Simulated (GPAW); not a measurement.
# Screening of a field by 1T-PdTe2 monolayer, part 2 of 2

Aim: the dipole that a field along the normal induces in 1T-PdTe2 monolayer.

GPAW 26.7.0; GPAW, PAW setups; layer in a repeated cell with vacuum, relaxation of atoms and in-plane cell (the session's first sound run).

So far. Step 8 (In a field): The dipole is now 0.0428 e Å, against -2.4e-4 in the run without a field. Step 9 (Field on): The dipole is now 0.0856 e Å, against -2.4e-4 in the run without a field.

## 10. In a field

Level of this step: GPAW, PAW setups; slab in vacuum (GPAW).

run.py

```python
import json
import numpy as np
from ase import Atoms
from gpaw import GPAW, PW
from gpaw.external import ConstantElectricField

slab = Atoms(
    ['Te', 'Pd', 'Te'],
    positions=[
        [2.00882, 1.15979, 8.00000],
        [-0.00000, -0.00000, 9.38036],
        [-0.00000, 2.31959, 10.76072]],
    cell=[[4.01765, -0.0, 0.0], [-2.00882, 3.47938, 0.0], [0.0, 0.0, 18.7607]],
    pbc=[True, True, False])

slab.calc = GPAW(mode=PW(400), xc='PBE', kpts={'size': (9, 9, 1), 'gamma': True},
                 occupations={'name': 'fermi-dirac', 'width': 0.05}, nbands='160%',
                 convergence={'density': 1e-05}, maxiter=200,
                 poissonsolver={'dipolelayer': 'xy'},
                 external=ConstantElectricField(0.3, [0, 0, 1]),
                 symmetry={'tolerance': 1e-3}, txt='slab.txt')
result = {}
energy = slab.get_potential_energy()
fermi = slab.calc.get_fermi_level()
v = slab.calc.get_electrostatic_potential().mean((0, 1)) - fermi
n = slab.calc.get_pseudo_density().mean((0, 1))
L = slab.cell[2, 2]
z = np.arange(len(v)) * L / len(v)
low, high = slab.positions[:, 2].min(), slab.positions[:, 2].max()
below, above = np.interp([low - 5.8, high + 5.8], z, v)
slopes = [np.interp(x, z, np.gradient(v, z)) for x in (low - 5.8, high + 5.8)]
eps = np.array([[slab.calc.get_eigenvalues(k, s) for k in range(len(slab.calc.get_ibz_k_points()))]
                for s in range(slab.calc.get_number_of_spins())]) - fermi
top, bottom = eps[eps < 0].max(), eps[eps > 0].min()
dipole = slab.get_dipole_moment()[2]
print(f'energy {energy:.4f} eV, Fermi level {fermi:.4f} eV, dipole {dipole:.5f} e A')
print(f'potential 5.8 A off the faces, from the Fermi level: lower {below:.4f} eV, upper {above:.4f} eV')
print(f'slope of the potential there: lower {slopes[0]:.5f}, upper {slopes[1]:.5f} eV/A')
print(f'nearest levels on the mesh: {top:.4f} and {bottom:.4f} eV')
print('magnetic moment', round(slab.get_magnetic_moment(), 3))
result.update(energy=energy, fermi=fermi, dipole=dipole, below=below, above=above, slopes=slopes, edges=[top, bottom],
              z=z.tolist(), v=v.tolist(), n=n.tolist(), positions=slab.positions.tolist(),
              forces=slab.get_forces(apply_constraint=False).tolist(), moments=slab.get_magnetic_moments().tolist())
json.dump(result, open('result.json', 'w'))
```

Started as:

```bash
> OMP_NUM_THREADS=1 OPENBLAS_NUM_THREADS=1 python run.py
```

The log of the run:

```text
energy -10.9889 eV, Fermi level -1.0602 eV, dipole 0.12852 e A
potential 5.8 A off the faces, from the Fermi level: lower 5.3756 eV, upper 3.7111 eV
slope of the potential there: lower 0.00006, upper 0.00006 eV/A
nearest levels on the mesh: -0.0873 and 0.1532 eV
magnetic moment 0.0
```

Elapsed: 94 s, on 1 thread of Intel Xeon 6975P-C (Granite Rapids), shared host; peak memory 0.31 GiB.

The electrostatic potential energy of an electron (without an applied field's), less the Fermi level, planar mean by z:

z (Å), electrostatic potential energy of an electron (without an applied field's), less the Fermi level, planar mean (eV) and a bar from the least value:
```
      0.0        4.5 #############################
      0.5        5.4 ##############################
      1.0        5.4 ##############################
      1.5        5.4 ##############################
      2.0        5.4 ##############################
      2.5        5.4 ##############################
      3.0        5.4 ##############################
      3.5        5.4 ##############################
      4.0        5.4 ##############################
      4.5        5.4 ##############################
      5.0        5.4 ##############################
      5.5        5.3 ##############################
      6.0        5.1 ##############################
      6.5        4.4 #############################
      7.0        2.0 #########################
      7.5       -5.8 ##############
      8.0      -15.1 
      8.5       -8.4 ##########
      9.0       -7.8 ###########
      9.5      -10.6 #######
     10.0       -6.7 ############
     10.5      -13.3 ###
     11.0      -13.1 ###
     11.5       -2.4 ###################
     12.0        2.1 #########################
     12.5        3.3 ###########################
     13.0        3.6 ###########################
     13.5        3.7 ############################
     14.0        3.7 ############################
     14.5        3.7 ############################
     15.0        3.7 ############################
     15.5        3.7 ############################
     16.0        3.7 ############################
     16.5        3.7 ############################
     17.0        3.7 ############################
     17.5        3.7 ############################
     18.0        3.7 ############################
     18.5        4.0 ############################
```

The dipole is now 0.129 e Å, against -2.4e-4 in the run without a field.

## 11. The series

The members are put on one axis.

This step: induced dipole against applied field (GPAW 26.7.0).

The dipole along the normal by field:

| field (V/Å) | dipole along the normal (e·Å) |
| --- | --- |
| -0.200 | -0.0856 |
| -0.100 | -0.0428 |
| -0.050 | -0.0214 |
| 0.000 | -2.4e-4 |
| 0.050 | 0.0214 |
| 0.100 | 0.0428 |
| 0.200 | 0.0856 |
| 0.300 | 0.129 |

## 12. Results

```yaml
work_function_both_faces: 4.53 eV
dipole_along_the_normal: -2.4e-4 e Å, near the numerical noise
induced_dipole_per_field: 0.428 e Å per V/Å
out_of_plane_polarisability_per_area_alpha_eps_0_a: 5.54 Å
```

**Reading.** The field induces 0.428 e Å per V/Å, a polarisable thickness α/(ε0 A) of 5.54 Å beside 2.76 Å between the outermost nuclei. A perfect conductor would give the distance between its two image planes; a dielectric of thickness t gives t(1 - 1/ε). The induced dipole is linear in the field over this range. The small printed dipole stands for a step of 3.1 meV from the lower to the upper face, and the probes find -3.0 meV; values this small are near the numerical noise of both. The layer's cell and atoms come from the relaxation; spin-orbit coupling and temperature are left out.

[Logs are printed without paths, hosts, clocks, repeated set-up lines and the standing remarks that a program may print on its own settings, such as how far it seeks lower states.]

[Hosts, paths, dates, database ids (printed as entryN), source tags and the programs' standing remarks are cut or masked in the printed files.]
